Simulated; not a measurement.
# The 1T-FeBrI monolayer under a gate

Aim: charge, voltage and capacitance of the 1T-FeBrI monolayer in a field-effect set-up.

Program: an electronic-structure code. Level of theory: plane-wave DFT, PBE-D3(BJ), built-in PAW. Results are calculated unless marked as measured.

Report form: the programs' logs are mostly left out.

## Step 1: Set-up

The cell holds 3 atoms: 1 I, 1 Fe and 1 Br. Its edges and angles: a = 3.576 Å, b = 3.576 Å, c = 37.047 Å, α = 90.0°, β = 90.0°, γ = 120.0°. Vacuum lies along c.

## Step 2: Relaxing the slab

The starting cell is a guess, so the in-plane lattice and the atoms are relaxed first, with the slab cut off from its images along the normal.

input.yaml reads:

```yaml
crystal:
  lattice:
    - [3.575914, 0.0, 0.0]
    - [-1.787957, 3.0968323657, 0.0]
    - [0.0, 0.0, 37.0467907673]
  atoms:
    - { symbol: I, position: [0.6666666667, 0.3333333333, 0.4588791538] }
    - { symbol: Fe, position: [0.0, 0.0, 0.5043243863], spin: 4.0 }
    - { symbol: Br, position: [0.3333333333, 0.6666666667, 0.5411208462] }
  periodic: [true, true, false]
magnetization:
  spin_polarized: true
kpoints:
  mp_grid: { grid: [12, 12, 1] }
hamiltonian:
  xc: pbe
  dispersion: d3bj
scf:
  occupations: { method: fermi_dirac, width: 0.05 }
  convergence: { dr2_threshold: 1.0e-09 }
relax:
  f_tol: 0.004
  max_steps: 90
  cell: {}
output:
  write_potential: true
  write_density: true
  volumetric_format: npy
```

The run is started by

```console
$ dft run input.yaml --threads 4 --pin off --max-ram 12288MiB --backend cpu --events-out ev --progress --plain --runs-dir out
```

Wall time 2.3 min (4 threads of Arm Neoverse V2, shared host); peak memory 1.1 GiB; 8.6 min of CPU time.

Step by step:

```tsv
step	energy less that of the first step (eV)	largest force component (eV/Å)	volume (Å³)
1	0.0000	1.2540	410.26
2	-0.3587	0.4960	435.75
3	-0.3962	0.7170	474.89
4	-0.4509	0.1617	480.72
5	-0.4612	0.0342	472.07
6	-0.4619	0.0258	468.67
7	-0.4619	0.0306	468.92
8	-0.4619	0.0034	469.08
9*	-0.4653	0.0038	469.08
10	-0.4654	0.0009	470.05
11*	-0.4654	0.0009	470.05
```

Relaxation steps marked * repeat the geometry before them on a plane-wave basis chosen anew for their cell, so energy and pressure can jump there. Relaxation step 7 was tried and not accepted.

Forces are held to the 6 operations that the run works with; a distortion that breaks them can't arise in this run.

```tsv
cell as run	before	after	change
a (Å)	3.576	3.828	+7.0 %
b (Å)	3.576	3.828	+7.0 %
```

The atoms that moved most (Å, along periodic axes as changes of fractional coordinates times the final cell, across vacuum about the mean position):

```tsv
atom	dx	dy	dz	length
Br3	0.000	0.000	0.050	0.050
I1	0.000	0.000	-0.027	0.027
Fe2	0.000	0.000	-0.023	0.023
```

Final coordinates:

```
I Fe Br
1.0
     3.82763    0.00000    0.00000
    -1.91381    3.31482    0.00000
     0.00000    0.00000   37.04679
I Fe Br
1 1 1
Cartesian
  1.9138 1.1049 16.9731
  0.0000 0.0000 18.6607
  0.0000 2.2099 20.0967
```

Numbers from this step:

- energy at zero smearing: -14778.0358 eV
- total moment: 4.000 μB
- site moments: 0.1795, 3.427, 0.1444 μB

Site moment by atom:

```tsv
atom	site moment (μB)
I1	0.18
Fe2	3.43
Br3	0.14
```

The lattice constant a goes from 3.576 to 3.828 Å.

## Step 3: Gated layer, added electrons 0

The slab is cut off from its images along the normal. A charged sheet stands for each gate, the layer takes the opposite charge, and a barrier ahead of the sheet keeps electrons from leaking to it. The uncharged case sets the zero; a dense mesh is needed because few carriers fill a small part of the zone.

The cell differs from the one that the last finished run ended in (c 37.047 → 36.124 Å).

input.yaml reads:

```yaml
crystal:
  lattice:
    - [3.8276275214, 0.0, 0.0]
    - [-1.9138137607, 3.3148226697, 0.0]
    - [0.0, 0.0, 36.1235867214]
  atoms:
    - { symbol: I, position: [0.6666666667, 0.3333333333, 0.4567652744], spin: 0.18 }
    - { symbol: Fe, position: [0.0, 0.0, 0.5034826967], spin: 3.43 }
    - { symbol: Br, position: [0.3333333333, 0.6666666667, 0.5432347256], spin: 0.14 }
  periodic: [true, true, false]
  symmetry: { detect: true }
magnetization:
  spin_polarized: true
kpoints:
  mp_grid: { grid: [48, 48, 1] }
  band_path:
    path: [[0, 0, 0], [0.5, 0, 0], [0.33333333, 0.33333333, 0], [0, 0, 0]]
    npoints: 16
hamiltonian:
  xc: pbe
  dispersion: d3bj
scf:
  occupations: { method: fermi_dirac, width: 0.02585 }
  convergence: { dr2_threshold: 1.0e-10 }
output:
  forces: true
  eigenvalues: true
  dos: { projected: true, e_range: [-3, 3], de: 0.01 }
  write_potential: true
  write_density: true
  volumetric_format: npy
  elf: true
external_charges:
  - { charge: 0, barrier: 10, axis: 3, height: 22.124, sigma: 0.25 }
```

Elapsed: 4.7 min, on 4 threads; peak memory 3.7 GiB.

Numbers from this step:

```yaml
energy_at_zero_smearing: -14778.0009 eV
site_moments: 0.1803, 3.428, 0.1451 μB
potential_beyond_the_upper_barrier_and_gate_less_the_barrier_from_the_fermi_level: 5.003 eV
```

Running mean over a fixed 2.5 Å (it still follows the layers) of the planar mean; beyond a gate it holds the 10 eV model barrier. The electron's electrostatic potential energy less the Fermi level by z:

z (Å), electron's electrostatic potential energy less the Fermi level (eV) and a bar from the least value:
```
        4        4.8 ################
        5        4.8 ################
        6        4.8 ################
        7        4.8 ################
        8        4.8 ################
        9        4.8 ################
       10        4.8 ################
       11        4.8 ################
       12        4.8 ################
       13        4.8 ################
       14        4.6 ###############
       15        2.4 ############
       16       -0.6 ########
       17       -3.7 ####
       18       -5.1 ##
       19       -6.5 
       20       -2.6 #####
       21        2.9 #############
       22        9.4 ######################
       23       13.4 ############################
       24       15.0 ##############################
       25       15.0 ##############################
       26       15.0 ##############################
       27       15.0 ##############################
       28       15.0 ##############################
       29       15.0 ##############################
       30       15.0 ##############################
       31       15.0 ##############################
       32       15.0 ##############################
```

The density of states has structure finer than the step of the table below, so its rows give means over 0.2 eV, whole bins alone (the curve runs from -3 to 1.99 eV). Peaks (eV: height): total -2.74: 6.41, -2.49: 7.35, -1.00: 8.79, 0.20: 11.0, 0.53: 12.4, 1.36: 6.38, 1.44: 7.85; up -2.83: 5.07, -2.49: 5.46, -1.30: 3.40, -1.00: 8.79, -0.71: 3.10; down -0.25: 4.46, 0.20: 11.0, 0.53: 12.4, 1.06: 5.51, 1.12: 4.84, 1.36: 6.38, 1.44: 7.85.

Density of states against energy, zero at the Fermi level; means over each step; values in states/eV a cell:

```tsv
energy (eV)	total	up	down
-2.8	4.53	2.80	1.73
-2.6	4.67	2.64	2.03
-2.4	5.38	3.01	2.37
-2.2	3.33	1.67	1.66
-2.0	1.68	1.04	0.640
-1.8	1.04	0.582	0.459
-1.6	0.561	0.201	0.360
-1.4	2.38	2.10	0.281
-1.2	1.76	1.61	0.153
-1.0	3.12	3.12	0
-0.8	1.58	1.58	0
-0.6	0.954	0.954	0
-0.4	1.28	0.456	0.825
-0.2	3.01	0	3.01
0.0	2.37	0	2.37
0.2	3.17	0	3.17
0.4	2.49	0	2.49
0.6	2.07	0	2.07
0.8	0	0	0
1.0	1.69	0	1.69
1.2	2.98	0	2.98
1.4	4.77	0	4.77
1.6	0.529	0	0.529
1.8	0	0	0
```

Projected DOS per atom over height of the atomic layer and energy from the Fermi level. Layers: I Fe Br from below.

Values in states/eV, 22 rows by 3 columns, each cell a mean:
```
0.0 0.0 0.0
0.0 0.1 0.0
0.7 3.1 0.4
0.4 2.4 0.3
0.1 1.0 0.1
0.0 0.0 0.0
0.1 3.7 0.1
0.1 2.2 0.0
0.1 2.7 0.1
0.1 2.6 0.1
0.3 1.0 0.1
0.7 0.3 0.2
0.8 0.4 0.3
1.1 0.9 0.7
1.0 0.8 0.6
0.5 0.4 0.3
0.4 0.2 0.3
0.6 0.4 0.5
1.5 0.8 1.0
2.1 1.8 1.5
2.0 2.1 0.9
1.2 2.6 0.8
```
Columns: height of the atomic layer (Å) from 16.5 to 19.6 (not evenly spaced); rows upwards: energy from the Fermi level (eV) from -2.98 to 1.97.

Projected DOS per atom, spin up over height of the atomic layer and energy from the Fermi level. Layers: I Fe Br from below.

Ten even steps from '_' (0.00 states/eV) to '@' (2.31 states/eV), each cell a mean:
```
______
______
______
______
______
______
______
______
______
______
..____
::..__
--....
==--::
----::
....__
____..
__..::
..::::
--**--
..##::
..@@..
```
Columns: height of the atomic layer (Å) from 16.5 to 19.6 (not evenly spaced); rows upwards: energy from the Fermi level (eV) from -2.98 to 1.97.

Projected DOS per atom, spin down over height of the atomic layer and energy from the Fermi level. Layers: I Fe Br from below.

Ten even steps from '0' (0.0 states/eV) to '9' (3.7 states/eV), each cell a mean:
```
000
000
181
160
020
000
090
050
070
070
020
000
000
000
000
000
000
100
201
301
411
201
```
Columns: height of the atomic layer (Å) from 16.5 to 19.6 (not evenly spaced); rows upwards: energy from the Fermi level (eV) from -2.98 to 1.97.

Deep bands are left out, so band numbers here count from the lowest band kept and differ from the log's. Electronic bands along the path, in eV, zero at the Fermi level; # counts the bands kept:

```tsv
point	up #8	up #9	up #10	up #11	down #7	down #8	down #9	down #10
Γ	-1.74	-1.74	-0.32	-0.32	-0.30	-0.30	0.29	1.58
halfway	-2.37	-2.09	-1.46	-0.61	-0.30	0.12	0.53	1.11
M	-2.88	-2.75	-1.02	-0.71	-0.40	0.21	0.50	1.37
halfway	-2.73	-2.50	-1.27	-1.00	-0.08	0.22	0.45	1.11
K	-2.58	-2.51	-1.52	-1.06	0.13	0.21	0.36	1.07
halfway	-2.56	-2.12	-1.29	-1.02	-0.09	0.07	0.54	1.09
Γ	-1.74	-1.74	-0.32	-0.32	-0.30	-0.30	0.29	1.58
```

Force by atom:

```tsv
atom	x (eV/Å)	y (eV/Å)	z (eV/Å)	size
I1	0.000	0.000	0.000	0.000
Fe2	0.000	0.000	-0.008	0.008
Br3	0.000	0.000	-0.105	0.105
```

Spin density in the ca plane at fractional y = 0.000, with atoms of Fe within 0.2 Å of it.

Values in e/Å³, 6 rows by 16 columns, each cell a mean:
```
0.0 0.0 0.0 0.0 0.0 0.0 0.0 0.0 0.8 1.6 0.0 0.0 0.0 0.0 0.0 0.0
0.0 0.0 0.0 0.0 0.0 0.0 0.0 0.0 0.0 0.1 0.0 0.0 0.0 0.0 0.0 0.0
0.0 0.0 0.0 0.0 0.0 0.0 0.0 0.0 0.0 0.0 0.0 0.0 0.0 0.0 0.0 0.0
0.0 0.0 0.0 0.0 0.0 0.0 0.0 0.0 0.0 0.0 0.0 0.0 0.0 0.0 0.0 0.0
0.0 0.0 0.0 0.0 0.0 0.0 0.0 0.0 0.1 0.2 0.0 0.0 0.0 0.0 0.0 0.0
0.0 0.0 0.0 0.0 0.0 0.0 0.0 0.0 1.4 2.7 0.0 0.0 0.0 0.0 0.0 0.0
```
Columns run along c (16.0 Å, from fractional 0.26 to 0.70 of the cell), rows up along a (3.8 Å). Atoms in or near the plane, at fractional coordinates: Fe at (0.50, 0.00).

Valence density in the ca plane at fractional y = 0.000, with atoms of Fe within 0.2 Å of it. It is the smooth field of the valence electrons, not physical close to the nuclei.

Ten steps, logarithmic in the rise over the least value, from '0' (0 e/Å³) to '9' (26 e/Å³), each cell a mean:
```
00000000000000000000002589620000000000000000
00000000000000000000011345310000000000000000
00000000000000000001111111111100000000000000
00000000000000000011111100111110000000000000
00000000000000000012221100111110000000000000
00000000000000000011211100111110000000000000
00000000000000000011111111111100000000000000
00000000000000000000111122111000000000000000
00000000000000000000001477510000000000000000
00000000000000000000002699720000000000000000
```
Columns run along c (16.0 Å, from fractional 0.26 to 0.70 of the cell), rows up along a (3.8 Å). Atoms in or near the plane, at fractional coordinates: Fe at (0.50, 0.00).

ELF in the ca plane at fractional y = 0.000, with atoms of Fe within 0.2 Å of it. It is the smooth field of the valence electrons, not physical close to the nuclei.

Values, 6 rows by 16 columns, each cell a mean:
```
0.00 0.00 0.00 0.00 0.00 0.01 0.06 0.16 0.32 0.45 0.11 0.04 0.00 0.00 0.00 0.00
0.00 0.00 0.00 0.00 0.00 0.09 0.42 0.56 0.25 0.17 0.45 0.30 0.04 0.00 0.00 0.00
0.00 0.00 0.00 0.00 0.02 0.25 0.69 0.68 0.41 0.30 0.74 0.60 0.13 0.00 0.00 0.00
0.00 0.00 0.00 0.00 0.01 0.21 0.65 0.68 0.38 0.26 0.70 0.55 0.11 0.00 0.00 0.00
0.00 0.00 0.00 0.00 0.00 0.05 0.28 0.43 0.22 0.20 0.31 0.19 0.02 0.00 0.00 0.00
0.00 0.00 0.00 0.00 0.00 0.01 0.03 0.11 0.38 0.55 0.09 0.02 0.00 0.00 0.00 0.00
```
Columns run along c (16.0 Å, from fractional 0.26 to 0.70 of the cell), rows up along a (3.8 Å). Atoms in or near the plane, at fractional coordinates: Fe at (0.50, 0.00).

There is no gap.

## Step 4: Gated layer, added electrons 3×10¹³ per cm²

input.yaml, the sections that differ from step 3:

```yaml
total_charge: -0.038064
kpoints:
  mp_grid: { grid: [48, 48, 1] }
output:
  forces: true
  eigenvalues: true
  write_potential: true
  write_density: true
  volumetric_format: npy
external_charges:
  - { charge: 0, barrier: 10, axis: 3, height: 22.124, sigma: 0.25 }
  - { charge: 0.038064, axis: 3, height: 23.624, sigma: 0.33 }
# crystal, magnetization, hamiltonian, scf: as in step 3
```

Run time: 4 min. Hardware: 4 threads; peak memory 3.7 GiB.

This step gave:

```
energy at zero smearing                                                             : -14778.1591 eV
total moment                                                                        : 3.962 μB
site moments                                                                        : 0.1766, 3.408, 0.1350 μB
potential beyond the upper barrier and gate, less the barrier, from the Fermi level : 3.216 eV
```

Force by atom:

```tsv
atom	x (eV/Å)	y (eV/Å)	z (eV/Å)	size
I1	0.0000	0.0000	0.0320	0.0320
Fe2	0.0000	0.0000	-0.0959	0.0959
Br3	0.0000	0.0000	-0.0558	0.0558
```

Against the uncharged case this takes +1.79 V.

## Step 5: Gated layer, added electrons -3×10¹³ per cm²

Changes to input.yaml since step 4:

```diff
@@ -13,3 +13,3 @@
   spin_polarized: true
-total_charge: -0.038064
+total_charge: 0.038064
 kpoints:
@@ -30,2 +30,2 @@
   - { charge: 0, barrier: 10, axis: 3, height: 22.124, sigma: 0.25 }
-  - { charge: 0.038064, axis: 3, height: 23.624, sigma: 0.33 }
+  - { charge: -0.038064, axis: 3, height: 23.624, sigma: 0.33 }
```

Elapsed: 4.6 min, on 4 threads; peak memory 3.7 GiB.

Against the uncharged case this takes -1.80 V.

## Step 6: Gated layer, added electrons 8×10¹³ per cm²

Changes to input.yaml since step 5:

```diff
@@ -13,3 +13,3 @@
   spin_polarized: true
-total_charge: 0.038064
+total_charge: -0.101503
 kpoints:
@@ -30,2 +30,2 @@
   - { charge: 0, barrier: 10, axis: 3, height: 22.124, sigma: 0.25 }
-  - { charge: -0.038064, axis: 3, height: 23.624, sigma: 0.33 }
+  - { charge: 0.101503, axis: 3, height: 23.624, sigma: 0.33 }
```

It took 4.5 min on 4 threads; peak memory 3.7 GiB; 18 min of CPU time.

Against the uncharged case this takes +4.73 V.

## Step 7: Gated layer, added electrons -8×10¹³ per cm²

Changes to input.yaml since step 6:

```diff
@@ -13,3 +13,3 @@
   spin_polarized: true
-total_charge: -0.101503
+total_charge: 0.101503
 kpoints:
@@ -30,2 +30,2 @@
   - { charge: 0, barrier: 10, axis: 3, height: 22.124, sigma: 0.25 }
-  - { charge: 0.101503, axis: 3, height: 23.624, sigma: 0.33 }
+  - { charge: -0.101503, axis: 3, height: 23.624, sigma: 0.33 }
```

Elapsed: 3.6 min, on 4 threads; peak memory 3.7 GiB; 14 min of CPU time.

Against the uncharged case this takes -4.83 V.

## Step 8: Gated layer, added electrons 15×10¹³ per cm²

input.yaml, the sections that differ from step 7:

```yaml
total_charge: -0.190319
kpoints:
  mp_grid: { grid: [48, 48, 1] }
  band_path:
    path: [[0, 0, 0], [0.5, 0, 0], [0.33333333, 0.33333333, 0], [0, 0, 0]]
    npoints: 16
output:
  forces: true
  eigenvalues: true
  dos: { projected: true, e_range: [-3, 3], de: 0.01 }
  write_potential: true
  write_density: true
  volumetric_format: npy
  elf: true
external_charges:
  - { charge: 0, barrier: 10, axis: 3, height: 22.124, sigma: 0.25 }
  - { charge: 0.190319, axis: 3, height: 23.624, sigma: 0.33 }
# crystal, magnetization, hamiltonian, scf: as in step 7
```

Run time: 4.1 min. Hardware: 4 threads; peak memory 3.7 GiB.

Against the uncharged case this takes +8.73 V.

## Step 9: Gated layer, added electrons -15×10¹³ per cm²

Changes to input.yaml since step 8:

```diff
@@ -13,3 +13,3 @@
   spin_polarized: true
-total_charge: -0.190319
+total_charge: 0.190319
 kpoints:
@@ -35,2 +35,2 @@
   - { charge: 0, barrier: 10, axis: 3, height: 22.124, sigma: 0.25 }
-  - { charge: 0.190319, axis: 3, height: 23.624, sigma: 0.33 }
+  - { charge: -0.190319, axis: 3, height: 23.624, sigma: 0.33 }
```

Wall time 3.9 min (4 threads); peak memory 3.8 GiB.

(Continued in part 2 of 2.)

[Logs are printed without paths, hosts, clocks, repeated set-up lines and the standing remarks that a program may print on its own settings, such as how far it seeks lower states.]

[Hosts, paths, dates, database ids (printed as entryN), source tags and the programs' standing remarks are cut or masked in the printed files.]

[Maps of the electrostatic potential energy from the program leave out the sawtooth potential of an applied field or a dipole correction, so their vacuum need not be flat; planar profiles and work functions include it.]

[The density of states shown here was stored with 400 of the rows of the run's finer table, so its peaks can read low, often by over a quarter, or be missed, and its means over a window can be off by a tenth or more.]
